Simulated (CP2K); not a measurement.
# Inner-shell spectrum of 2-formylpyridine, part 2 of 2

Wanted: line positions and strengths at the C K edge of 2-formylpyridine.

CP2K 2026.2; core excitations of 2-formylpyridine by linear-response TDDFT with core-valence separation.

So far. Step 2 (Geometry): The optimisation converged. Bond lengths (Å): O1–C2 1.225, C2–C3 1.492, C3–C4 1.401, C3–N8 1.351, C4–C5 1.393, C5–C6 1.397, C6–C7 1.401, C7–N8 1.341, C–H 1.090 to 1.115.

**4. GW2X correction, C K edge**

Level of this step: core excitations by linear-response TDDFT with core-valence separation, all-electron GAPW, PBEh(45%), GW2X correction of the core level (CP2K).

Changed: GW2X switched on. The orbitals of the earlier run with this functional and basis are copied in, so most of the SCF is skipped.

run.inp

```
&GLOBAL
  PROJECT mol
  RUN_TYPE ENERGY
  PRINT_LEVEL LOW
  PREFERRED_DIAG_LIBRARY SCALAPACK
&END GLOBAL
&FORCE_EVAL
  &DFT
    BASIS_SET_FILE_NAME EMSL_BASIS_SETS
    POTENTIAL_FILE_NAME POTENTIAL
    AUTO_BASIS RI_XAS MEDIUM
    CHARGE 0
    &MGRID
      CUTOFF 300
      REL_CUTOFF 50
      NGRIDS 5
    &END MGRID
    &QS
      METHOD GAPW
    &END QS
    &POISSON
      PERIODIC NONE
      PSOLVER WAVELET
    &END POISSON
    &SCF
      SCF_GUESS RESTART
      EPS_SCF 1.0E-07
      MAX_SCF 60
    &END SCF
    &XC
      &XC_FUNCTIONAL
        &HYB_GGA_XC_PBEH
          _BETA 0.45
        &END HYB_GGA_XC_PBEH
      &END XC_FUNCTIONAL
      &HF
        FRACTION 0.45
        &MEMORY
          MAX_MEMORY 4800
        &END MEMORY
      &END HF
    &END XC
    &XAS_TDP
      &DONOR_STATES
        DEFINE_EXCITED BY_INDEX
        ATOM_LIST 2 3 4 5 6 7
        STATE_TYPES 1s 1s 1s 1s 1s 1s
        N_SEARCH 8
        LOCALIZE
      &END DONOR_STATES
      TAMM_DANCOFF T
      N_EXCITED 30
      GRID C 150 200
      &KERNEL
        RI_REGION 3
        &XC_FUNCTIONAL
          &HYB_GGA_XC_PBEH
            _BETA 0.45
          &END HYB_GGA_XC_PBEH
        &END XC_FUNCTIONAL
        &EXACT_EXCHANGE
          FRACTION 0.45
        &END EXACT_EXCHANGE
      &END KERNEL
      &GW2X
      &END GW2X
    &END XAS_TDP
    &LOCALIZE
    &END LOCALIZE
  &END DFT
  &SUBSYS
    &CELL
      ABC 14 14 14
      PERIODIC NONE
    &END CELL
    &TOPOLOGY
      &CENTER_COORDINATES
      &END CENTER_COORDINATES
    &END TOPOLOGY
    &COORD
      O     3.043900    0.380307   -0.900883
      C     2.275103   -0.486813   -0.502943
      C     0.842104   -0.246886   -0.162754
      C     0.272203    1.026823   -0.291527
      C    -1.074183    1.187355    0.027582
      C    -1.794778    0.070905    0.459519
      C    -1.135111   -1.160527    0.560063
      N     0.160433   -1.333687    0.260740
      H     2.595235   -1.546262   -0.365427
      H     0.895136    1.851402   -0.637376
      H    -1.555618    2.161203   -0.058635
      H    -2.850911    0.146722    0.716722
      H    -1.673512   -2.050539    0.894921
    &END COORD
    &KIND O
      BASIS_SET aug-cc-pVDZ
      POTENTIAL ALL
    &END KIND
    &KIND C
      BASIS_SET aug-cc-pVDZ
      POTENTIAL ALL
    &END KIND
    &KIND N
      BASIS_SET aug-cc-pVDZ
      POTENTIAL ALL
    &END KIND
    &KIND H
      BASIS_SET aug-cc-pVDZ
      POTENTIAL ALL
    &END KIND
  &END SUBSYS
&END FORCE_EVAL
```

Run with:

```
> OMP_NUM_THREADS=2 cp2k.psmp -i run.inp -o run.out
```

Numbers of over 12 decimals in the logs are rounded to 6 here.

The log of the run:

```text
 [... SCF ...]
 Total energy:                                              -361.257742
 [...]
  # Start of calculations for donor state of type 1s for atom   5 of kind C
    The following localized MO(s) have been associated with the donor state(s)
    based on the overlap with the components of a minimal STO basis:
                                             Spin   MO index     overlap(sum)
                                                1          6          0.97740
    The next best overlap for spin 1 is 0.00000 for MO with index    1
    Mulliken population analysis retricted to the associated MO(s) yields:
                                                  Spin  MO index     charge
                                                     1         6      0.976
    - GW2X correction for donor MO with spin  1 and MO index    6:
                             iteration                convergence (eV)
                                     1                       11.083452
                                     2                        2.103542
                                     3                        0.029204
                                     4                        0.000005
      Final GW2X shift for this donor MO (eV):   5.889536
    Calculations done:
    First singlet XAS excitation energy (eV):                287.058990
    Ionization potentials for XPS (GW2X):                    293.008455
  # Start of calculations for donor state of type 1s for atom   7 of kind C
    The following localized MO(s) have been associated with the donor state(s)
    based on the overlap with the components of a minimal STO basis:
                                             Spin   MO index     overlap(sum)
                                                1          5          0.98545
    The next best overlap for spin 1 is 0.00000 for MO with index    1
    Mulliken population analysis retricted to the associated MO(s) yields:
                                                  Spin  MO index     charge
                                                     1         5      0.985
    - GW2X correction for donor MO with spin  1 and MO index    5:
                             iteration                convergence (eV)
[...]
Final GW2X shift for this donor MO (eV):   5.767646
    Calculations done:
    First singlet XAS excitation energy (eV):                287.514138
    Ionization potentials for XPS (GW2X):                    293.294820
  # Computing the RI 3-center Exchange integrals for batch    2(/   3) of 2 atoms of kind: C
  # Start of calculations for donor state of type 1s for atom   4 of kind C
    The following localized MO(s) have been associated with the donor state(s)
    based on the overlap with the components of a minimal STO basis:
                                             Spin   MO index     overlap(sum)
[...]
The following localized MO(s) have been associated with the donor state(s)
    based on the overlap with the components of a minimal STO basis:
                                             Spin   MO index     overlap(sum)
[...]
The next best overlap for spin 1 is 0.00000 for MO with index    1
    Mulliken population analysis retricted to the associated MO(s) yields:
                                                  Spin  MO index     charge
[...]
- GW2X correction for donor MO with spin  1 and MO index    7:
                             iteration                convergence (eV)
[...]
Final GW2X shift for this donor MO (eV):   5.733583
    Calculations done:
    First singlet XAS excitation energy (eV):                286.763069
    Ionization potentials for XPS (GW2X):                    292.673773
  # Computing the RI 3-center Exchange integrals for batch    3(/   3) of 2 atoms of kind: C
  # Start of calculations for donor state of type 1s for atom   2 of kind C
    The following localized MO(s) have been associated with the donor state(s)
    based on the overlap with the components of a minimal STO basis:
                                             Spin   MO index     overlap(sum)
[...]
The next best overlap for spin 1 is 0.00000 for MO with index    1
    Mulliken population analysis retricted to the associated MO(s) yields:
                                                  Spin  MO index     charge
[...]
- GW2X correction for donor MO with spin  1 and MO index    3:
                             iteration                convergence (eV)
[...]
Final GW2X shift for this donor MO (eV):   6.709219
    Calculations done:
    First singlet XAS excitation energy (eV):                288.000130
    Ionization potentials for XPS (GW2X):                    295.360009
  # Start of calculations for donor state of type 1s for atom   3 of kind C
    The following localized MO(s) have been associated with the donor state(s)
    based on the overlap with the components of a minimal STO basis:
                                             Spin   MO index     overlap(sum)
                                                1          4          0.98273
    The next best overlap for spin 1 is 0.00000 for MO with index    1
    Mulliken population analysis retricted to the associated MO(s) yields:
                                                  Spin  MO index     charge
                                                     1         4      0.982
    - GW2X correction for donor MO with spin  1 and MO index    4:
                             iteration                convergence (eV)
[...]
3                        0.030698
                                     4                        0.000005
      Final GW2X shift for this donor MO (eV):   5.500919
    Calculations done:
    First singlet XAS excitation energy (eV):                286.947742
    Ionization potentials for XPS (GW2X):                    293.073009
  !===========================================================================!
  !     End of TDDFPT driven X-rays absorption spectroscopy calculations      !
  !===========================================================================!
 ENERGY| Total FORCE_EVAL ( QS ) energy [hartree]           -359.447881
```

Run time: 70 s. Hardware: 2 threads of Arm Neoverse V1, shared host; peak memory 3.1 GiB.

The closing ENERGY line (-359.448 Ha) differs from the SCF total energy (-361.258 Ha); it is printed after the GW2X step and isn't used here.

Against PBEh(45%) in aug-cc-pVDZ, the leading lines move by +6.71 eV (C2, to 288.00), +5.50 eV (C3, to 286.95), +5.75 eV (C4, to 286.66), +5.89 eV (C5, to 287.06), +5.73 eV (C6, to 286.76) and +5.76 eV (C7, to 287.51).

```tsv
atom	GW2X shift (eV)	core ionisation energy (eV)	leading line (eV)	term value (eV)
C2	6.71	295.36	288.00	7.36
C3	5.50	293.07	286.95	6.12
C4	5.75	292.61	286.66	5.95
C5	5.89	293.01	287.06	5.95
C6	5.73	292.67	286.76	5.91
C7	5.77	293.29	287.51	5.78
```

**5. Another basis, C K edge**

Changed: basis from aug-cc-pVDZ to aug-pc-1.

run.inp

```
&GLOBAL
  PROJECT mol
  RUN_TYPE ENERGY
  PRINT_LEVEL LOW
  PREFERRED_DIAG_LIBRARY SCALAPACK
&END GLOBAL
&FORCE_EVAL
  &DFT
    BASIS_SET_FILE_NAME EMSL_BASIS_SETS
    POTENTIAL_FILE_NAME POTENTIAL
    AUTO_BASIS RI_XAS MEDIUM
    CHARGE 0
    &MGRID
      CUTOFF 300
      REL_CUTOFF 50
      NGRIDS 5
    &END MGRID
    &QS
      METHOD GAPW
    &END QS
    &POISSON
      PERIODIC NONE
      PSOLVER WAVELET
    &END POISSON
    &SCF
      SCF_GUESS ATOMIC
      EPS_SCF 1.0E-07
      MAX_SCF 60
    &END SCF
    &XC
      &XC_FUNCTIONAL
        &HYB_GGA_XC_PBEH
          _BETA 0.45
        &END HYB_GGA_XC_PBEH
      &END XC_FUNCTIONAL
      &HF
        FRACTION 0.45
        &MEMORY
          MAX_MEMORY 4800
        &END MEMORY
      &END HF
    &END XC
    &XAS_TDP
      &DONOR_STATES
        DEFINE_EXCITED BY_INDEX
        ATOM_LIST 2 3 4 5 6 7
        STATE_TYPES 1s 1s 1s 1s 1s 1s
        N_SEARCH 8
        LOCALIZE
      &END DONOR_STATES
      TAMM_DANCOFF T
      N_EXCITED 30
      GRID C 150 200
      &KERNEL
        RI_REGION 3
        &XC_FUNCTIONAL
          &HYB_GGA_XC_PBEH
            _BETA 0.45
          &END HYB_GGA_XC_PBEH
        &END XC_FUNCTIONAL
        &EXACT_EXCHANGE
          FRACTION 0.45
        &END EXACT_EXCHANGE
      &END KERNEL
    &END XAS_TDP
    &LOCALIZE
    &END LOCALIZE
  &END DFT
  &SUBSYS
    &CELL
      ABC 14 14 14
      PERIODIC NONE
    &END CELL
    &TOPOLOGY
      &CENTER_COORDINATES
      &END CENTER_COORDINATES
    &END TOPOLOGY
    &COORD
      O     3.043900    0.380307   -0.900883
      C     2.275103   -0.486813   -0.502943
      C     0.842104   -0.246886   -0.162754
      C     0.272203    1.026823   -0.291527
      C    -1.074183    1.187355    0.027582
      C    -1.794778    0.070905    0.459519
      C    -1.135111   -1.160527    0.560063
      N     0.160433   -1.333687    0.260740
      H     2.595235   -1.546262   -0.365427
      H     0.895136    1.851402   -0.637376
      H    -1.555618    2.161203   -0.058635
      H    -2.850911    0.146722    0.716722
      H    -1.673512   -2.050539    0.894921
    &END COORD
    &KIND O
      BASIS_SET aug-pc-1
      POTENTIAL ALL
    &END KIND
    &KIND C
      BASIS_SET aug-pc-1
      POTENTIAL ALL
    &END KIND
    &KIND N
      BASIS_SET aug-pc-1
      POTENTIAL ALL
    &END KIND
    &KIND H
      BASIS_SET aug-pc-1
      POTENTIAL ALL
    &END KIND
  &END SUBSYS
&END FORCE_EVAL
```

The log of the run:

```text
 [... SCF ...]
 Total energy:                                              -361.154301
 [...]
  # Start of calculations for donor state of type 1s for atom   5 of kind C
    The following localized MO(s) have been associated with the donor state(s)
    based on the overlap with the components of a minimal STO basis:
                                             Spin   MO index     overlap(sum)
                                                1          6          0.98585
[...]
Mulliken population analysis retricted to the associated MO(s) yields:
                                                  Spin  MO index     charge
                                                     1         4      0.988
    Calculations done:
    First singlet XAS excitation energy (eV):                281.174434
  !===========================================================================!
  !     End of TDDFPT driven X-rays absorption spectroscopy calculations      !
  !===========================================================================!
 ENERGY| Total FORCE_EVAL ( QS ) energy [hartree]           -361.154301
```

Wall time 2.6 min (2 threads); peak memory 2.9 GiB.

Against PBEh(45%) in aug-cc-pVDZ, the leading lines move by -0.22 eV (C2, to 281.07), -0.28 eV (C3, to 281.17), -0.24 eV (C4, to 280.67), -0.25 eV (C5, to 280.92), -0.26 eV (C6, to 280.77) and -0.27 eV (C7, to 281.48); the strength of C2's goes from 0.0609 to 0.0641.

```tsv
atom	energy (eV)	states	strength, one atom
C2 (bonded to C, O and H)	281.07	1	0.0641
	285.65	1	0.0030
	286.25	1	0.0087
	286.75	1	0.0142
C3 (bonded to 2 C and N)	281.17	1	0.0404
	284.57	1	0.0224
	286.95	1	0.0017
	287.84	1	0.0069
C4 (bonded to 2 C and H)	280.67	1	0.0516
	282.33	1	0.0022
	284.70	1	0.0076
	285.53	1	0.0050
C5 (bonded to 2 C and H)	280.92	1	0.0562
	284.58	1	0.0124
	285.73	2	0.0055
	285.92	1	0.0016
C6 (bonded to 2 C and H)	280.77	1	0.0508
	284.37	1	0.0127
	285.21	1	0.0096
	285.70	1	0.0029
C7 (bonded to C, N and H)	281.48	1	0.0587
	285.16	1	0.0121
	285.99	1	0.0040
	286.15	1	0.0034
```

**6. Full TDDFT, C K edge**

Changed: the Tamm–Dancoff approximation dropped. The orbitals of the earlier run with this functional and basis are copied in, so most of the SCF is skipped.

run.inp

```
&GLOBAL
  PROJECT mol
  RUN_TYPE ENERGY
  PRINT_LEVEL LOW
  PREFERRED_DIAG_LIBRARY SCALAPACK
&END GLOBAL
&FORCE_EVAL
  &DFT
    BASIS_SET_FILE_NAME EMSL_BASIS_SETS
    POTENTIAL_FILE_NAME POTENTIAL
    AUTO_BASIS RI_XAS MEDIUM
    CHARGE 0
    &MGRID
      CUTOFF 300
      REL_CUTOFF 50
      NGRIDS 5
    &END MGRID
    &QS
      METHOD GAPW
    &END QS
    &POISSON
      PERIODIC NONE
      PSOLVER WAVELET
    &END POISSON
    &SCF
      SCF_GUESS RESTART
      EPS_SCF 1.0E-07
      MAX_SCF 60
    &END SCF
    &XC
      &XC_FUNCTIONAL
        &HYB_GGA_XC_PBEH
          _BETA 0.45
        &END HYB_GGA_XC_PBEH
      &END XC_FUNCTIONAL
      &HF
        FRACTION 0.45
        &MEMORY
          MAX_MEMORY 4800
        &END MEMORY
      &END HF
    &END XC
    &XAS_TDP
      &DONOR_STATES
        DEFINE_EXCITED BY_INDEX
        ATOM_LIST 2 3 4 5 6 7
        STATE_TYPES 1s 1s 1s 1s 1s 1s
        N_SEARCH 8
        LOCALIZE
      &END DONOR_STATES
      TAMM_DANCOFF F
      N_EXCITED 30
      GRID C 150 200
      &KERNEL
        RI_REGION 3
        &XC_FUNCTIONAL
          &HYB_GGA_XC_PBEH
            _BETA 0.45
          &END HYB_GGA_XC_PBEH
        &END XC_FUNCTIONAL
        &EXACT_EXCHANGE
          FRACTION 0.45
        &END EXACT_EXCHANGE
      &END KERNEL
    &END XAS_TDP
    &LOCALIZE
    &END LOCALIZE
  &END DFT
  &SUBSYS
    &CELL
      ABC 14 14 14
      PERIODIC NONE
    &END CELL
    &TOPOLOGY
      &CENTER_COORDINATES
      &END CENTER_COORDINATES
    &END TOPOLOGY
    &COORD
      O     3.043900    0.380307   -0.900883
      C     2.275103   -0.486813   -0.502943
      C     0.842104   -0.246886   -0.162754
      C     0.272203    1.026823   -0.291527
      C    -1.074183    1.187355    0.027582
      C    -1.794778    0.070905    0.459519
      C    -1.135111   -1.160527    0.560063
      N     0.160433   -1.333687    0.260740
      H     2.595235   -1.546262   -0.365427
      H     0.895136    1.851402   -0.637376
      H    -1.555618    2.161203   -0.058635
      H    -2.850911    0.146722    0.716722
      H    -1.673512   -2.050539    0.894921
    &END COORD
    &KIND O
      BASIS_SET aug-cc-pVDZ
      POTENTIAL ALL
    &END KIND
    &KIND C
      BASIS_SET aug-cc-pVDZ
      POTENTIAL ALL
    &END KIND
    &KIND N
      BASIS_SET aug-cc-pVDZ
      POTENTIAL ALL
    &END KIND
    &KIND H
      BASIS_SET aug-cc-pVDZ
      POTENTIAL ALL
    &END KIND
  &END SUBSYS
&END FORCE_EVAL
```

The log of the run:

```text
 [... SCF ...]
 Total energy:                                              -361.257742
 [...]
  # Start of calculations for donor state of type 1s for atom   5 of kind C
    The following localized MO(s) have been associated with the donor state(s)
    based on the overlap with the components of a minimal STO basis:
                                             Spin   MO index     overlap(sum)
                                                1          6          0.97740
[...]
Mulliken population analysis retricted to the associated MO(s) yields:
                                                  Spin  MO index     charge
                                                     1         4      0.982
    Calculations done:
    First singlet XAS excitation energy (eV):                281.446235
  !===========================================================================!
  !     End of TDDFPT driven X-rays absorption spectroscopy calculations      !
  !===========================================================================!
 ENERGY| Total FORCE_EVAL ( QS ) energy [hartree]           -361.257742
```

The job ended after 67 s (2 threads; peak memory 2.9 GiB).

Against PBEh(45%) in aug-cc-pVDZ, the leading lines stay where they were.

**7. The C K edge level by level**

```tsv
level	exact exchange (%)	C2 (eV)	C3 (eV)	C4 (eV)	C5 (eV)	C6 (eV)	C7 (eV)
PBEh(45%)	45	281.29	281.45	280.91	281.17	281.03	281.75
PBEh(45%) + GW2X	45	288.00	286.95	286.66	287.06	286.76	287.51
```

Leading lines.

**8. Summary of results**

| Item | Value |
| --- | --- |
| C 1s ionisation energy, PBEh(45%) + GW2X | C2 295.36, C3 293.07, C4 292.61, C5 293.01, C6 292.67 and C7 293.29 eV |
| C K edge, leading lines, PBEh(45%) + GW2X | C2 288.00 eV, C3 286.95 eV, C4 286.66 eV, C5 287.06 eV, C6 286.76 eV and C7 287.51 eV |

What this shows: At PBEh(45%) + GW2X the leading lines run from C4 (bonded to 2 C and H) to C2 (bonded to C, O and H) over 1.34 eV. Not shown: BHandHLYP at the C K edge, which gave a spurious low root or one that runs against the share of exact exchange. Lines are vertical, at one geometry, with no vibrational structure. GW2X ionisation energies and lines can be off by 1 to 2 eV either way, and a good line position may hide errors that cancel. These values hold no scalar relativity, about 0.1 eV for C 1s. Rydberg lines, and the discretised continuum above threshold, depend on the basis and the box.

[Banner, clock and machine lines of the logs are left out without a mark of their own.]

[Logs are printed without paths, hosts, clocks, repeated set-up lines and the standing remarks that a program may print on its own settings, such as how far it seeks lower states.]

[Hosts, paths, dates, database ids (printed as entryN), source tags and the programs' standing remarks are cut or masked in the printed files.]
